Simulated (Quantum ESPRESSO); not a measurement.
# Na2S (antifluorite type): gap and tunnelling decay against the lattice constant, part 3 of 4

How does squeezing or stretching Na2S (antifluorite type) change its quality as a tunnel barrier?

Quantum ESPRESSO 7.5; plane-wave DFT, PBE, GBRV ultrasoft pseudopotentials.

So far: The structure; SCF with pw.x, a = 6.176 Å; Complex bands with pwcond.x, a = 6.176 Å.

The structure was built from a prototype and need not be the compound's stable phase.

### Step 4. Ground state, a = 6.373 Å

File a1.scf.in:

```
&control
  prefix = 'a1.scf'
  outdir = './out'
  pseudo_dir = './pseudo'
  calculation = 'scf'
  tprnfor = .true.
/
&system
  ibrav = 0
  nat = 6
  ntyp = 2
  ecutwfc = 40
  ecutrho = 200
  occupations = 'fixed'
  nbnd = 28
/
&electrons
  conv_thr = 1e-09
  mixing_beta = 0.6
  electron_maxstep = 120
/
ATOMIC_SPECIES
  S   32.0600  s_pbe_v1.4.uspp.F.UPF
  Na  22.9898  na_pbe_v1.5.uspp.F.UPF
CELL_PARAMETERS angstrom
  4.50639151650187 0.00000000000000 0.00000000000000
  0.00000000000000 4.50639151650187 0.00000000000000
  0.00000000000000 0.00000000000000 6.37300000000000
ATOMIC_POSITIONS crystal
  S   0.000000000000 0.000000000000 0.000000000000
  Na  0.500000000000 0.000000000000 0.250000000000
  Na  0.000000000000 0.500000000000 0.250000000000
  S   0.500000000000 0.500000000000 0.500000000000
  Na  0.500000000000 0.000000000000 0.750000000000
  Na  0.000000000000 0.500000000000 0.750000000000
K_POINTS automatic
  6 6 4 0 0 0
```

Started as:

```sh
$ OMP_NUM_THREADS=1 mpirun -n 4 pw.x -nk 4 -in a1.scf.in > a1.scf.out
```

What it wrote:

```text
[banner, memory and clock lines left out]
Program PWSCF v.7.5 starts
[...]
Message from routine setup:
[...]
number of electrons       =        48.00
     number of Kohn-Sham states=           28
     kinetic-energy cutoff     =      40.0000  Ry
     charge density cutoff     =     200.0000  Ry
[...]
number of k points=    30
[...]
Dense  grid:    41751 G-vectors     FFT dimensions: (  40,  40,  60)
[...]
Starting wfcs are   28 randomized atomic wfcs
[...]
estimated scf accuracy    <       0.40813283 Ry
[...]
estimated scf accuracy    <       0.08019345 Ry
[...]
estimated scf accuracy    <       0.00318059 Ry
[...]
estimated scf accuracy    <       0.00050011 Ry
[...]
estimated scf accuracy    <       0.00003265 Ry
[...]
estimated scf accuracy    <       0.00002391 Ry
[...]
estimated scf accuracy    <       0.00000099 Ry
[...]
estimated scf accuracy    <       0.00000003 Ry
[...]
estimated scf accuracy    <       0.00000003 Ry
[...]
estimated scf accuracy    <          1.4E-09 Ry
[...]
highest occupied, lowest unoccupied level (ev):     2.3684    5.1220
!    total energy              =    -430.04432001 Ry
     estimated scf accuracy    <          2.2E-12 Ry
[...]
one-electron contribution =    -316.81218546 Ry
     hartree contribution      =     170.30682947 Ry
     xc contribution           =     -74.69828718 Ry
     ewald contribution        =    -208.84067684 Ry
     convergence has been achieved in  11 iterations
[...]
Total force =     0.000000     Total SCF correction =     0.000000
[...]
```

The job ended after 7.4 s (4 MPI ranks of AMD EPYC 9R45, shared host; peak memory 0.49 GiB).

Read from the output:

- free energy: -5851.0510 eV
- valence top, on the run's zero: 2.368 eV
- conduction bottom, on the run's zero: 5.122 eV
- gap by band count: 2.754 eV

### Step 5. Complex band structure, a = 6.373 Å

File a1.cbs.in:

```
&inputcond
  outdir = './out'
  prefixl = 'a1.scf'
  band_file = 'a1.cbs'
  ikind = 0
  ewind = 4.0
  epsproj = 1e-05
  nz1 = 7
  energy0 = 7.02
  denergy = -0.27
/
3
  0.00000000 0.00000000 1.00000000
  0.50000000 0.00000000 1.00000000
  0.50000000 0.50000000 1.00000000
31
```

Started as:

```sh
$ OMP_NUM_THREADS=1 mpirun -n 4 pwcond.x -in a1.cbs.in > a1.cbs.out
```

What it wrote:

```text
[banner, memory and clock lines left out]
Program PWCOND v.7.5 starts
[citation notice left out]

[...]
./out/a1.scf.save/

     IMPORTANT: XC functional enforced from input :
     Exchange-correlation= PBE
                           (   1   4   3   4   0   0   0)
     Any further DFT definition will be discarded
     Please, verify this is what you really want

     Reading collected, re-writing distributed wavefunctions

===== INPUT FILE containing the left lead =====

     GEOMETRY:

     lattice parameter (alat)  =       8.5158  a.u.
[...]
Right moving states:
   k1(2pi/a)   k2(2pi/a)   E-Ef (eV)
  -0.3339580  -0.0000000  -0.8100000
  -0.3339580  -0.0000000  -0.8100000
 Left moving states:
   k1(2pi/a)   k2(2pi/a)   E-Ef (eV)
   0.3339580  -0.0000000  -0.8100000
   0.3339580  -0.0000000  -0.8100000

---  E-Ef =   -1.0800000  k =    0.5000000   0.5000000
---  ie =         31  ik =          3
 Nchannels of the left tip =            2
 Right moving states:
   k1(2pi/a)   k2(2pi/a)   E-Ef (eV)
  -0.4920286  -0.0000000  -1.0800000
  -0.4920286  -0.0000000  -1.0800000
 Left moving states:
   k1(2pi/a)   k2(2pi/a)   E-Ef (eV)
   0.4920285  -0.0000000  -1.0800000
   0.4920285  -0.0000000  -1.0800000

[...]
```

Wall time 83 s (4 MPI ranks); peak memory 0.4 GiB; 5.5 min of CPU time.

This step gave:

- peak of the smallest κ at the zone centre: 0.245 Å⁻¹
- peak of the smallest κ at (1/2, 0): 0.472 Å⁻¹
- peak of the smallest κ at (1/2, 1/2): 0.453 Å⁻¹

K across = (0, 0) in the cell's reciprocal vectors; values within 0.0025 1/Å of each other count once, columns are sorted by size at each energy, a dash where no further value was kept. Table of Im kz of the slowest decaying states by energy, zero at the highest filled level of the SCF mesh:

```
energy (eV)  decay 1 (Å⁻¹)  decay 2 (Å⁻¹)  decay 3 (Å⁻¹)
      -1.08          0.661          0.708           1.23
      -0.81          0.508          0.702           1.21
      -0.27          0.683           1.18           1.49
       0.00          0.014          0.023           0.67
       0.54          0.208          0.519          0.638
       0.81          0.233          0.593          0.619
       1.35          0.245          0.576           0.68
       1.62          0.237          0.552          0.706
       1.89           0.22          0.525          0.726
       2.43          0.149          0.461           0.75
       2.70          0.064          0.422          0.756
       3.24          0.324          0.759          0.855
       3.51          0.253          0.756           0.82
       4.05          0.744           1.22           1.27
       4.32          0.703          0.734           1.19
       4.59          0.117          0.656          0.723
       5.13          0.189          0.548          0.692
       5.40          0.202          0.481          0.672
       5.94          0.202          0.294          0.624
       6.21          0.095          0.193          0.594
       6.75          0.152          0.517          0.873
       7.02          0.114          0.467          0.829
```

### Step 6. Ground state, a = 6.57 Å

a2.scf.in, as its differences from the input of step 4:

```diff
@@ -1,3 +1,3 @@
 &control
-  prefix = 'a1.scf'
+  prefix = 'a2.scf'
   outdir = './out'
@@ -25,5 +25,5 @@
 CELL_PARAMETERS angstrom
-  4.50639151650187 0.00000000000000 0.00000000000000
-  0.00000000000000 4.50639151650187 0.00000000000000
-  0.00000000000000 0.00000000000000 6.37300000000000
+  4.64569155239562 0.00000000000000 0.00000000000000
+  0.00000000000000 4.64569155239562 0.00000000000000
+  0.00000000000000 0.00000000000000 6.57000000000000
 ATOMIC_POSITIONS crystal
```

Started as:

```sh
$ OMP_NUM_THREADS=1 mpirun -n 4 pw.x -nk 4 -in a2.scf.in > a2.scf.out
```

What it wrote:

```text
[banner, memory and clock lines left out]
Program PWSCF v.7.5 starts
[...]
Message from routine setup:
[...]
number of electrons       =        48.00
     number of Kohn-Sham states=           28
     kinetic-energy cutoff     =      40.0000  Ry
     charge density cutoff     =     200.0000  Ry
[...]
number of k points=    30
[...]
Dense  grid:    45791 G-vectors     FFT dimensions: (  40,  40,  60)
[...]
Starting wfcs are   28 randomized atomic wfcs
[...]
estimated scf accuracy    <       0.42797872 Ry
[...]
estimated scf accuracy    <       0.10268557 Ry
[...]
estimated scf accuracy    <       0.00349303 Ry
[...]
estimated scf accuracy    <       0.00062597 Ry
[...]
estimated scf accuracy    <       0.00003756 Ry
[...]
estimated scf accuracy    <       0.00002241 Ry
[...]
estimated scf accuracy    <       0.00001014 Ry
[...]
estimated scf accuracy    <       0.00000001 Ry
[...]
estimated scf accuracy    <       0.00000008 Ry
[...]
estimated scf accuracy    <          1.4E-09 Ry
[...]
highest occupied, lowest unoccupied level (ev):     1.8045    4.2472
!    total energy              =    -430.05307197 Ry
     estimated scf accuracy    <          8.8E-11 Ry
[...]
one-electron contribution =    -327.07493897 Ry
     hartree contribution      =     174.16637404 Ry
     xc contribution           =     -74.56587179 Ry
     ewald contribution        =    -202.57863524 Ry
     convergence has been achieved in  11 iterations
[...]
Total force =     0.000000     Total SCF correction =     0.000001
[...]
```

Run time: 8.2 s. Hardware: 4 MPI ranks; peak memory 0.51 GiB.

This step gave:

| Item | Value |
| --- | --- |
| free energy | -5851.1701 eV |
| valence top, on the run's zero | 1.804 eV |
| conduction bottom, on the run's zero | 4.247 eV |
| gap by band count | 2.443 eV |

The run needed 11 iterations to bring the estimated error under 1e-09 Ry.

### Step 7. Complex bands with pwcond.x, a = 6.57 Å

a2.cbs.in, as its differences from the input of step 5:

```diff
@@ -2,4 +2,4 @@
   outdir = './out'
-  prefixl = 'a1.scf'
-  band_file = 'a1.cbs'
+  prefixl = 'a2.scf'
+  band_file = 'a2.cbs'
   ikind = 0
```

Started as:

```sh
$ OMP_NUM_THREADS=1 mpirun -n 4 pwcond.x -in a2.cbs.in > a2.cbs.out
```

What it wrote:

```text
[banner, memory and clock lines left out]
Program PWCOND v.7.5 starts
[citation notice left out]

[...]
./out/a2.scf.save/

     IMPORTANT: XC functional enforced from input :
     Exchange-correlation= PBE
                           (   1   4   3   4   0   0   0)
     Any further DFT definition will be discarded
     Please, verify this is what you really want

     Reading collected, re-writing distributed wavefunctions

===== INPUT FILE containing the left lead =====

     GEOMETRY:

     lattice parameter (alat)  =       8.7791  a.u.
[...]
Right moving states:
   k1(2pi/a)   k2(2pi/a)   E-Ef (eV)
  -0.3759759  -0.0000000  -0.8100000
  -0.3759759  -0.0000000  -0.8100000
 Left moving states:
   k1(2pi/a)   k2(2pi/a)   E-Ef (eV)
   0.3759760  -0.0000000  -0.8100000
   0.3759760  -0.0000000  -0.8100000

---  E-Ef =   -1.0800000  k =    0.5000000   0.5000000
---  ie =         31  ik =          3
 Nchannels of the left tip =            2
 Right moving states:
   k1(2pi/a)   k2(2pi/a)   E-Ef (eV)
   0.4489029   0.0000000  -1.0800000
   0.4489029   0.0000000  -1.0800000
 Left moving states:
   k1(2pi/a)   k2(2pi/a)   E-Ef (eV)
  -0.4489029   0.0000000  -1.0800000
  -0.4489029   0.0000000  -1.0800000

[...]
```

The job ended after 90 s (4 MPI ranks; peak memory 0.42 GiB; 6 min of CPU time).

Numbers from this step:

| Property | Result |
| --- | --- |
| peak of the smallest κ at the zone centre | 0.231 Å⁻¹ |
| energy of the peak at the zone centre | 1.08 eV |
| peak of the smallest κ at (1/2, 0) | 0.459 Å⁻¹ |
| peak of the smallest κ at (1/2, 1/2) | 0.457 Å⁻¹ |

K across = (0, 0) in the cell's reciprocal vectors; values within 0.0025 1/Å of each other count once, columns are sorted by size at each energy, a dash where no further value was kept. The Im kz of the slowest decaying states by energy, zero at the highest filled level of the SCF mesh:

```
energy (eV)  decay 1 (Å⁻¹)  decay 2 (Å⁻¹)  decay 3 (Å⁻¹)
      -1.08          0.671            0.7           1.22
      -0.81          0.527          0.697            1.2
      -0.54          0.274           0.69           1.18
      -0.27          0.681           1.16           1.48
       0.00          0.014          0.024          0.669
       0.27          0.159          0.399          0.655
       0.54          0.203          0.519          0.638
       0.81          0.224          0.591           0.62
       1.08          0.231            0.6          0.641
       1.35          0.226          0.578          0.677
       1.62          0.211          0.554          0.703
       1.89          0.184          0.527          0.721
       2.16          0.139          0.497          0.735
       2.43          0.033          0.463          0.744
       2.70          0.425          0.749          0.887
       3.24          0.324          0.751           0.82
       3.51          0.249          0.748          0.783
       3.78          0.112          0.742           1.23
       4.05            0.7          0.735           1.20
       4.32          0.112          0.654          0.724
       4.59          0.168          0.602          0.712
       4.86          0.194          0.544          0.696
       5.13          0.206          0.477          0.678
       5.40           0.21          0.396          0.657
       5.67          0.206          0.288          0.632
       5.94          0.079          0.195          0.602
       6.21          0.177          0.567          0.922
       6.48          0.149          0.524          0.881
       6.75          0.103          0.472          0.839
       7.02          0.407          0.793          0.823
```

K across = (1/2, 0) in the cell's reciprocal vectors; values within 0.0025 1/Å of each other count once, columns are sorted by size at each energy, a dash where no further value was kept. Im kz of the slowest decaying states against energy, zero at the highest filled level of the SCF mesh:

```
energy (eV)  decay 1 (Å⁻¹)  decay 2 (Å⁻¹)  decay 3 (Å⁻¹)
      -1.08          0.119           1.08           1.14
      -0.81          0.114           1.01           1.12
      -0.54          0.906           1.09           1.66
      -0.27          0.714           1.07           1.65
       0.00          0.169          0.688           1.04
       0.27          0.277          0.829           1.01
       0.54           0.34           0.88          0.983
       0.81          0.382          0.905          0.953
       1.08          0.412          0.916          0.924
       1.35          0.434          0.893          0.918
       1.62          0.448          0.862          0.915
       1.89          0.456          0.831          0.908
       2.16          0.459          0.798          0.897
       2.43          0.457          0.765          0.884
       2.70           0.45          0.731          0.868
       3.24           0.42           0.66          0.829
       3.51          0.396          0.622          0.807
       3.78          0.365          0.581          0.782
       4.05          0.323          0.537          0.756
       4.32          0.264          0.489          0.727
       4.59          0.166          0.434          0.696
       4.86          0.367          0.663           1.29
       5.13          0.264          0.626           1.26
       5.40          0.202          0.586           1.24
       5.67          0.178          0.542           1.22
       5.94          0.065          0.493           1.19
       6.21           0.16          0.436           1.16
       6.48          0.071          0.176          0.369
       6.75           0.11           0.16          0.283
       7.02          0.078          0.096          0.147
```

K across = (1/2, 1/2) in the cell's reciprocal vectors; values within 0.0025 1/Å of each other count once, columns are sorted by size at each energy, a dash where no further value was kept. The Im kz of the slowest decaying states by energy, zero at the highest filled level of the SCF mesh:

```
energy (eV)  decay 1 (Å⁻¹)  decay 2 (Å⁻¹)  decay 3 (Å⁻¹)
      -1.08          0.493           1.69           1.73
      -0.81          0.372           1.68           1.71
      -0.27          0.223          0.298           1.65
       0.00          0.329          0.389           1.64
       0.54          0.437          0.449           1.59
       0.81          0.457          0.469           1.57
       1.35          0.451          0.508           1.52
       1.62           0.44          0.519           1.49
       1.89          0.424          0.525           1.47
       2.43          0.379          0.527           1.42
       2.70          0.349          0.523           1.39
       3.24          0.265          0.506           1.33
       3.51          0.201          0.493           1.30
       4.05          0.458           1.24           1.43
       4.32          0.434           1.21           1.42
       4.59          0.406           1.18            1.4
       5.13          0.128          0.331           1.12
       5.40          0.156          0.278           1.08
       5.94          0.056           0.17           1.01
       6.21          0.164          0.972           1.30
       6.75          0.127          0.891           1.26
       7.02          0.088          0.849           1.24
```

### Step 8. Ground state, a = 6.767 Å

a3.scf.in, as its differences from the input of step 6:

```diff
@@ -1,3 +1,3 @@
 &control
-  prefix = 'a2.scf'
+  prefix = 'a3.scf'
   outdir = './out'
@@ -25,5 +25,5 @@
 CELL_PARAMETERS angstrom
-  4.64569155239562 0.00000000000000 0.00000000000000
-  0.00000000000000 4.64569155239562 0.00000000000000
-  0.00000000000000 0.00000000000000 6.57000000000000
+  4.78499158828937 0.00000000000000 0.00000000000000
+  0.00000000000000 4.78499158828937 0.00000000000000
+  0.00000000000000 0.00000000000000 6.76700000000000
 ATOMIC_POSITIONS crystal
```

Started as:

```sh
$ OMP_NUM_THREADS=1 mpirun -n 4 pw.x -nk 4 -in a3.scf.in > a3.scf.out
```

What it wrote:

```text
[banner, memory and clock lines left out]
Program PWSCF v.7.5 starts
[...]
Message from routine setup:
[...]
number of electrons       =        48.00
     number of Kohn-Sham states=           28
     kinetic-energy cutoff     =      40.0000  Ry
     charge density cutoff     =     200.0000  Ry
[...]
number of k points=    30
[...]
Dense  grid:    50025 G-vectors     FFT dimensions: (  45,  45,  60)
[...]
Starting wfcs are   28 randomized atomic wfcs
[...]
estimated scf accuracy    <       0.45619823 Ry
[...]
estimated scf accuracy    <       0.13305217 Ry
[...]
estimated scf accuracy    <       0.00385181 Ry
[...]
estimated scf accuracy    <       0.00075403 Ry
[...]
estimated scf accuracy    <       0.00004652 Ry
[...]
estimated scf accuracy    <       0.00001242 Ry
[...]
estimated scf accuracy    <       0.00000952 Ry
[...]
estimated scf accuracy    <       0.00000004 Ry
[...]
estimated scf accuracy    <       0.00000008 Ry
[...]
estimated scf accuracy    <       0.00000005 Ry
[...]
highest occupied, lowest unoccupied level (ev):     1.3164    3.4847
!    total energy              =    -430.04683461 Ry
     estimated scf accuracy    <          6.3E-10 Ry
[...]
one-electron contribution =    -336.79237070 Ry
     hartree contribution      =     177.87653796 Ry
     xc contribution           =     -74.44980879 Ry
     ewald contribution        =    -196.68119307 Ry
     convergence has been achieved in  11 iterations
[...]
Total force =     0.000003     Total SCF correction =     0.000013
[...]
```

Run time: 9.4 s. Hardware: 4 MPI ranks; peak memory 0.48 GiB; 37 s of CPU time.

Read from the output:

| Quantity | Value |
| --- | --- |
| free energy | -5851.0853 eV |
| valence top, on the run's zero | 1.316 eV |
| conduction bottom, on the run's zero | 3.485 eV |
| gap by band count | 2.168 eV |

[end of part 3 of 4]

[Logs are printed without paths, hosts, clocks, repeated set-up lines and the standing remarks that a program may print on its own settings, such as how far it seeks lower states.]

[Hosts, paths, dates, database ids (printed as entryN), source tags and the programs' standing remarks are cut or masked in the printed files.]

[Maps of the electrostatic potential energy from the unnamed code leave out the sawtooth potential of an applied field or a dipole correction, so their vacuum need not be flat; planar profiles and work functions include it.]
